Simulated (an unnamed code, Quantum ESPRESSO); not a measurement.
# Ir(111), 5 layers: vacuum level and surface dipole, part 3 of 6

Wanted: work functions and the surface dipole of Ir(111), 5 layers at several levels, with their cost.

Quantum ESPRESSO 7.5; plane-wave DFT, PBE, GBRV ultrasoft pseudopotentials; cross-check by the unnamed code with PAW datasets.

So far. Step 5 (Planar and running averages): Where the running mean is not flat inside, average.x's window, rounded to the grid, doesn't match the spacings there. Step 6 (Valence density): The density integrates to 75.000 electrons, as the 75 of the input ask.

### Step 7. Projections on atomic orbitals

Projections on atomic orbitals tell which layers and orbitals hold the states near the zero of energy.

Contents of pdos.in:

```
&projwfc
  prefix = 'scf'
  outdir = './out'
  filpdos = 'pdos'
  Emin = -0.011
  Emax = 11.989
  DeltaE = 0.1
  ngauss = 0
  degauss = 0.01
/
```

On the command line:

```sh
OMP_NUM_THREADS=1 mpirun -n 4 projwfc.x -in pdos.in > pdos.out
```

Log:

```text
[banner, memory and clock lines left out]
Program PROJWFC v.7.5 starts

          URL

     ./out/scf.save/

     IMPORTANT: XC functional enforced from input :
     Exchange-correlation= PBE
                           (   1   4   3   4   0   0   0)
     Any further DFT definition will be discarded
     Please, verify this is what you really want

     negative rho (up, down):  1.612E+00 0.000E+00

     Gaussian broadening (read from input): ngauss,degauss=   0    0.010000

     Calling projwave ....
     one sub-group per band group will be used

     linear algebra parallelized on   4 procs

  Problem Sizes
  natomwfc =           60
  nx       =           30
  nbnd     =           46
  nkstot   =           19
  npwx     =         1163
  nkb      =          105

     Atomic states used for projection
     (read from pseudopotential files):

     state #   1: atom   1 (Ir ), wfc  1 (l=1 m= 1)
     state #   2: atom   1 (Ir ), wfc  1 (l=1 m= 2)
     state #   3: atom   1 (Ir ), wfc  1 (l=1 m= 3)
     state #   4: atom   1 (Ir ), wfc  2 (l=2 m= 1)
     state #   5: atom   1 (Ir ), wfc  2 (l=2 m= 2)
     state #   6: atom   1 (Ir ), wfc  2 (l=2 m= 3)
     state #   7: atom   1 (Ir ), wfc  2 (l=2 m= 4)
     state #   8: atom   1 (Ir ), wfc  2 (l=2 m= 5)
     state #   9: atom   1 (Ir ), wfc  3 (l=0 m= 1)
     state #  10: atom   1 (Ir ), wfc  4 (l=1 m= 1)
     state #  11: atom   1 (Ir ), wfc  4 (l=1 m= 2)
     state #  12: atom   1 (Ir ), wfc  4 (l=1 m= 3)
     state #  13: atom   2 (Ir ), wfc  1 (l=1 m= 1)
     state #  14: atom   2 (Ir ), wfc  1 (l=1 m= 2)
     state #  15: atom   2 (Ir ), wfc  1 (l=1 m= 3)
     state #  16: atom   2 (Ir ), wfc  2 (l=2 m= 1)
     state #  17: atom   2 (Ir ), wfc  2 (l=2 m= 2)
     state #  18: atom   2 (Ir ), wfc  2 (l=2 m= 3)
     state #  19: atom   2 (Ir ), wfc  2 (l=2 m= 4)
     state #  20: atom   2 (Ir ), wfc  2 (l=2 m= 5)
     state #  21: atom   2 (Ir ), wfc  3 (l=0 m= 1)
     state #  22: atom   2 (Ir ), wfc  4 (l=1 m= 1)
     state #  23: atom   2 (Ir ), wfc  4 (l=1 m= 2)
     state #  24: atom   2 (Ir ), wfc  4 (l=1 m= 3)
     state #  25: atom   3 (Ir ), wfc  1 (l=1 m= 1)
     state #  26: atom   3 (Ir ), wfc  1 (l=1 m= 2)
     state #  27: atom   3 (Ir ), wfc  1 (l=1 m= 3)
     state #  28: atom   3 (Ir ), wfc  2 (l=2 m= 1)
     state #  29: atom   3 (Ir ), wfc  2 (l=2 m= 2)
     state #  30: atom   3 (Ir ), wfc  2 (l=2 m= 3)
     state #  31: atom   3 (Ir ), wfc  2 (l=2 m= 4)
     state #  32: atom   3 (Ir ), wfc  2 (l=2 m= 5)
     state #  33: atom   3 (Ir ), wfc  3 (l=0 m= 1)
     state #  34: atom   3 (Ir ), wfc  4 (l=1 m= 1)
     state #  35: atom   3 (Ir ), wfc  4 (l=1 m= 2)
     state #  36: atom   3 (Ir ), wfc  4 (l=1 m= 3)
     state #  37: atom   4 (Ir ), wfc  1 (l=1 m= 1)
     state #  38: atom   4 (Ir ), wfc  1 (l=1 m= 2)
     state #  39: atom   4 (Ir ), wfc  1 (l=1 m= 3)
     state #  40: atom   4 (Ir ), wfc  2 (l=2 m= 1)
     state #  41: atom   4 (Ir ), wfc  2 (l=2 m= 2)
     state #  42: atom   4 (Ir ), wfc  2 (l=2 m= 3)
     state #  43: atom   4 (Ir ), wfc  2 (l=2 m= 4)
     state #  44: atom   4 (Ir ), wfc  2 (l=2 m= 5)
     state #  45: atom   4 (Ir ), wfc  3 (l=0 m= 1)
     state #  46: atom   4 (Ir ), wfc  4 (l=1 m= 1)
     state #  47: atom   4 (Ir ), wfc  4 (l=1 m= 2)
     state #  48: atom   4 (Ir ), wfc  4 (l=1 m= 3)
     state #  49: atom   5 (Ir ), wfc  1 (l=1 m= 1)
     state #  50: atom   5 (Ir ), wfc  1 (l=1 m= 2)
     state #  51: atom   5 (Ir ), wfc  1 (l=1 m= 3)
     state #  52: atom   5 (Ir ), wfc  2 (l=2 m= 1)
     state #  53: atom   5 (Ir ), wfc  2 (l=2 m= 2)
     state #  54: atom   5 (Ir ), wfc  2 (l=2 m= 3)
     state #  55: atom   5 (Ir ), wfc  2 (l=2 m= 4)
     state #  56: atom   5 (Ir ), wfc  2 (l=2 m= 5)
     state #  57: atom   5 (Ir ), wfc  3 (l=0 m= 1)
     state #  58: atom   5 (Ir ), wfc  4 (l=1 m= 1)
     state #  59: atom   5 (Ir ), wfc  4 (l=1 m= 2)
     state #  60: atom   5 (Ir ), wfc  4 (l=1 m= 3)

[... projections of each state ...]
Lowdin Charges:

     Atom #   1: total charge =  14.9933, s =  0.4133,
     Atom #   1: total charge =  14.9933, p =  6.9184, pz=  2.2134, px=  2.3525, py=  2.3525,
     Atom #   1: total charge =  14.9933, d =  7.6615, dz2=  1.5104, dxz=  1.6023, dyz=  1.6023, dx2-y2=  1.4732, dxy=  1.4732,
     Atom #   2: total charge =  14.9779, s =  0.3237,
     Atom #   2: total charge =  14.9779, p =  7.0184, pz=  2.3498, px=  2.3343, py=  2.3343,
     Atom #   2: total charge =  14.9779, d =  7.6358, dz2=  1.4798, dxz=  1.5578, dyz=  1.5578, dx2-y2=  1.5202, dxy=  1.5202,
     Atom #   3: total charge =  14.9847, s =  0.3248,
     Atom #   3: total charge =  14.9847, p =  7.0151, pz=  2.3353, px=  2.3399, py=  2.3399,
     Atom #   3: total charge =  14.9847, d =  7.6448, dz2=  1.4498, dxz=  1.5668, dyz=  1.5668, dx2-y2=  1.5307, dxy=  1.5307,
     Atom #   4: total charge =  14.9779, s =  0.3237,
     Atom #   4: total charge =  14.9779, p =  7.0184, pz=  2.3498, px=  2.3343, py=  2.3343,
     Atom #   4: total charge =  14.9779, d =  7.6358, dz2=  1.4798, dxz=  1.5578, dyz=  1.5578, dx2-y2=  1.5202, dxy=  1.5202,
     Atom #   5: total charge =  14.9933, s =  0.4133,
     Atom #   5: total charge =  14.9933, p =  6.9184, pz=  2.2134, px=  2.3525, py=  2.3525,
     Atom #   5: total charge =  14.9933, d =  7.6615, dz2=  1.5104, dxz=  1.6023, dyz=  1.6023, dx2-y2=  1.4732, dxy=  1.4732,
     Spilling Parameter:   0.0010
```

Read from the output:

| Quantity | Value |
| --- | --- |
| spilling of the projection | 0.001 |

Projected DOS an atom over height of the atomic layer and energy from the Fermi level. Columns are the atomic layers from the bottom up.

Ten even steps from '_' (0.18 states/eV) to '@' (2.05 states/eV), each cell a mean:
```
--++**++--
**######**
**--..--**
##======##
**++::++**
**------**
##--##--##
**--==--**
**==--==**
@@++==++@@
@@**%%**@@
##%%%%%%##
--++==++--
--++**++--
==++**++==
::--::--::
--==--==--
++##==##++
::++==++::
..++++++..
__------__
__......__
```
Columns: height of the atomic layer (Å) from 8.00 to 16.9; rows upwards: energy from the Fermi level (eV) from -8.00 to 1.20.

The atomic orbitals miss 0.1 % of the occupied states; for empty states the projections can miss much more.

### Step 8. SCF with pw.x: open boundaries by the effective screening medium

Open boundaries by another road: assume_isolated = 'esm' with bc1, the slab centred on z = 0.

Contents of esm.in:

```
&control
  prefix = 'esm'
  outdir = './out'
  pseudo_dir = './pseudo'
  calculation = 'scf'
  tprnfor = .true.
/
&system
  ibrav = 0
  nat = 5
  ntyp = 1
  ecutwfc = 40
  ecutrho = 200
  occupations = 'smearing'
  smearing = 'mv'
  degauss = 0.02
  assume_isolated = 'esm'
  esm_bc = 'bc1'
/
&electrons
  conv_thr = 1e-07
  mixing_beta = 0.4
  electron_maxstep = 120
  mixing_mode = 'local-TF'
/
ATOMIC_SPECIES
  Ir  192.2170  ir_pbe_v1.2.uspp.F.UPF
CELL_PARAMETERS angstrom
  2.71529003975634 0.00000000000000 0.00000000000000
  1.35764501987817 2.35151015307185 0.00000000000000
  0.00000000000000 0.00000000000000 24.86810013475265
ATOMIC_POSITIONS crystal
  Ir  0.666666666700 0.666666666700 -0.178228674400
  Ir  0.000000000000 0.000000000000 -0.089834819200
  Ir  0.333333333300 0.333333333300 0.000000000000
  Ir  0.666666666700 0.666666666700 0.089834819200
  Ir  0.000000000000 0.000000000000 0.178228674400
K_POINTS automatic
  12 12 1 0 0 0
```

On the command line:

```sh
OMP_NUM_THREADS=1 mpirun -n 4 pw.x -nk 4 -in esm.in > esm.out
```

Log:

```text
[banner, memory and clock lines left out]
Program PWSCF v.7.5 starts
[citation notice left out]

[...]
Message from routine setup:
[...]
bravais-lattice index     =            0
     lattice parameter (alat)  =       5.1312  a.u.
     unit-cell volume          =    1071.5250 (a.u.)^3
     number of atoms/cell      =            5
     number of atomic types    =            1
     number of electrons       =        75.00
     number of Kohn-Sham states=           46
     kinetic-energy cutoff     =      40.0000  Ry
     charge density cutoff     =     200.0000  Ry
     scf convergence threshold =      1.0E-07
     mixing beta               =       0.4000
     number of iterations used =            8  local-TF  mixing
     Exchange-correlation= SLA  PW   PBE  PBE
                           (   1   4   3   4   0   0   0)

     Effective Screening Medium Method
     Boundary Conditions: Vacuum-Slab-Vacuum
     total charge in unit cell        =   0.0000
     grid points for fit at edges     =        4

[...]
PseudoPot. # 1 for Ir read from file:
     ./pseudo/ir_pbe_v1.2.uspp.F.UPF
     Pseudo is Ultrasoft + core correction, Zval = 15.0
     Generated by new atomic code, or converted to UPF format
     Using radial grid of  983 points,  7 beta functions with:
                l(1) =   0
                l(2) =   0
                l(3) =   1
                l(4) =   1
                l(5) =   1
                l(6) =   2
                l(7) =   2
     Q(r) pseudized with  8 coefficients,  rinner =    1.400   1.400   1.400
                                                       1.400   1.400

     atomic species   valence    mass     pseudopotential
     Ir               15.00   192.21700     Ir( 1.00)

     12 Sym. Ops., with inversion, found ( 6 have fractional translation)

[...]
number of k points=    19  Marzari-Vanderbilt smearing, width (Ry)=  0.0200
[...]
Dense  grid:    51265 G-vectors     FFT dimensions: (  24,  24, 216)

     Smooth grid:    36735 G-vectors     FFT dimensions: (  24,  24, 192)

     Initial potential from superposition of free atoms

     starting charge      72.4998, renormalised to      75.0000

     negative rho (up, down):  1.903E+00 0.000E+00
     Starting wfcs are   60 randomized atomic wfcs

     Self-consistent Calculation

     iteration #  1     ecut=    40.00 Ry     beta= 0.40
     Davidson diagonalization with overlap
     ethr =  1.00E-02,  avg # of iterations =  2.8

     negative rho (up, down):  1.740E+00 0.000E+00

     total energy              =    -909.09023920 Ry
     estimated scf accuracy    <       5.47086452 Ry

     iteration #  2     ecut=    40.00 Ry     beta= 0.40
[...]
negative rho (up, down):  1.566E+00 0.000E+00

[...]
total energy              =    -908.48274790 Ry
     estimated scf accuracy    <       2.10098309 Ry

     iteration #  3     ecut=    40.00 Ry     beta= 0.40
[...]
negative rho (up, down):  1.531E+00 0.000E+00

[...]
total energy              =    -908.51119673 Ry
     estimated scf accuracy    <       0.29850898 Ry

     iteration #  4     ecut=    40.00 Ry     beta= 0.40
[...]
negative rho (up, down):  1.630E+00 0.000E+00

[...]
total energy              =    -908.71740285 Ry
     estimated scf accuracy    <       0.09499055 Ry

     iteration #  5     ecut=    40.00 Ry     beta= 0.40
[...]
c_bands:  2 eigenvalues not converged
     c_bands:  1 eigenvalues not converged
[...]
negative rho (up, down):  1.678E+00 0.000E+00

[...]
total energy              =    -908.74520342 Ry
     estimated scf accuracy    <       0.02303306 Ry

     iteration #  6     ecut=    40.00 Ry     beta= 0.40
[...]
c_bands:  2 eigenvalues not converged
     c_bands:  2 eigenvalues not converged
     c_bands:  2 eigenvalues not converged
[...]
negative rho (up, down):  1.667E+00 0.000E+00

[...]
total energy              =    -908.74886509 Ry
     estimated scf accuracy    <       0.02973307 Ry

[...]
iteration # 23     ecut=    40.00 Ry     beta= 0.40
[...]
negative rho (up, down):  1.612E+00 0.000E+00

[...]
total energy              =    -908.76381477 Ry
     estimated scf accuracy    <       0.00000094 Ry

     iteration # 24     ecut=    40.00 Ry     beta= 0.40
[...]
negative rho (up, down):  1.612E+00 0.000E+00

[...]
total energy              =    -908.76381598 Ry
     estimated scf accuracy    <       0.00000011 Ry

     iteration # 25     ecut=    40.00 Ry     beta= 0.40
[...]
negative rho (up, down):  1.612E+00 0.000E+00

[...]
total energy              =    -908.76381621 Ry
     estimated scf accuracy    <       0.00000011 Ry

     iteration # 26     ecut=    40.00 Ry     beta= 0.40
[...]
negative rho (up, down):  1.612E+00 0.000E+00

[...]
End of self-consistent calculation

          k = 0.0000 0.0000 0.0000 (  4559 PWs)   bands (ev):

   -55.4789 -55.2697 -54.9708 -54.8903 -54.8903 -54.8779 -54.8779 -54.7704
   -54.7704 -54.5271 -54.5153 -54.3950 -54.3950 -54.3950 -54.3950 -16.0298
   -15.0259 -13.8089 -13.2476 -13.1820  -9.5992  -9.4727  -9.2858  -9.2858
    -9.0824  -9.0824  -9.0447  -9.0447  -9.0372  -8.5074  -8.5074  -8.4431
    -8.4431  -8.1048  -6.6509  -6.6509  -6.5436  -6.5436  -5.9819  -5.9819
    -5.9403  -5.3375  -5.1575  -5.1575  -4.6791  -4.6791

          k = 0.0000 0.0962 0.0000 (  4543 PWs)   bands (ev):

   -55.4655 -55.2651 -54.9911 -54.9311 -54.9016 -54.9004 -54.8880 -54.8108
   -54.7791 -54.5226 -54.5138 -54.4345 -54.4341 -54.4046 -54.4046 -15.7601
   -14.7637 -13.5432 -12.9876 -12.9119  -9.8497  -9.7121  -9.4751  -9.1843
    -9.1729  -9.0787  -9.0043  -8.9301  -8.8251  -8.6183  -8.5239  -8.3355
    -8.3303  -8.2315  -6.9922  -6.9112  -6.6249  -6.5577  -6.4680  -6.2301
    -5.9612  -5.4699  -5.1455  -4.6575  -4.2506  -3.4179

[...]
the Fermi energy is    -5.5172 ev

!    total energy              =    -908.76385060 Ry
     estimated scf accuracy    <          6.9E-09 Ry
     smearing contrib. (-TS)   =       0.00177115 Ry
     internal energy E=F+TS    =    -908.76562175 Ry

     The total energy is F=E-TS. E is the sum of the following terms:
     one-electron contribution =   21369.20232866 Ry
     hartree contribution      =  -10696.68479987 Ry
     xc contribution           =    -251.85409985 Ry
     ewald contribution        =  -11329.42905068 Ry

     convergence has been achieved in  26 iterations

     negative rho (up, down):  1.612E+00 0.000E+00

     Forces acting on atoms (cartesian axes, Ry/au):

     atom    1 type  1   force =     0.00000000    0.00000000   -0.00113130
     atom    2 type  1   force =    -0.00000000    0.00000000    0.00020742
     atom    3 type  1   force =     0.00000000    0.00000000    0.00000000
     atom    4 type  1   force =     0.00000000    0.00000000   -0.00020742
     atom    5 type  1   force =    -0.00000000   -0.00000000    0.00113130

     Total force =     0.001627     Total SCF correction =     0.000391
     SCF correction compared to forces is large: reduce conv_thr to get better values

[...]
```

Numbers from this step:

```
Fermi energy                                                   : -5.517 eV
vacuum line at the lower end of the cell, over the Fermi level : 5.517 eV
vacuum line at the upper end of the cell, over the Fermi level : 5.517 eV
```

Electrostatic potential energy of an electron; zero at the Fermi level. The potential energy, planar mean by z:

```
z (Å)  potential energy, planar mean (eV)
-12.0                                5.52
-11.5                                5.52
-11.0                                5.52
-10.5                                5.52
-10.0                                5.52
 -9.5                                5.52
 -9.0                                5.52
 -8.5                                5.52
 -8.0                                5.51
 -7.5                                5.50
 -7.0                                5.44
 -6.5                                5.23
 -6.0                                4.37
 -5.5                                1.04
 -5.0                               -12.5
 -4.5                               -26.5
 -4.0                               -18.3
 -3.5                               -2.70
 -3.0                               -6.10
 -2.5                               -23.9
 -2.0                               -24.6
 -1.5                               -6.94
 -1.0                               -2.15
 -0.5                               -16.0
  0.0                               -27.1
  0.5                               -16.0
  1.0                               -2.15
  1.5                               -6.94
  2.0                               -24.6
  2.5                               -23.9
  3.0                               -6.10
  3.5                               -2.70
  4.0                               -18.3
  4.5                               -26.5
  5.0                               -12.5
  5.5                                1.04
  6.0                                4.37
  6.5                                5.23
  7.0                                5.44
  7.5                                5.50
  8.0                                5.51
  8.5                                5.52
  9.0                                5.52
  9.5                                5.52
 10.0                                5.52
 10.5                                5.52
 11.0                                5.52
 11.5                                5.52
 12.0                                5.52
```

The vacuum levels are read from the outermost 0.7 Å of the cell on either side.

The run needed 26 iterations to bring the estimated error under 1e-07 Ry; the largest force on any atom, held or free, is 0.03 eV/Å.

The upper level is 5.517 eV against 5.516 eV from the periodic run.

(Part 3 of 6 ends here.)

[Logs are printed without paths, hosts, clocks, repeated set-up lines and the standing remarks that a program may print on its own settings, such as how far it seeks lower states.]

[Hosts, paths, dates, database ids (printed as entryN), source tags and the programs' standing remarks are cut or masked in the printed files.]

[Maps of the electrostatic potential energy from the unnamed code leave out the sawtooth potential of an applied field or a dipole correction, so their vacuum need not be flat; planar profiles and work functions include it.]
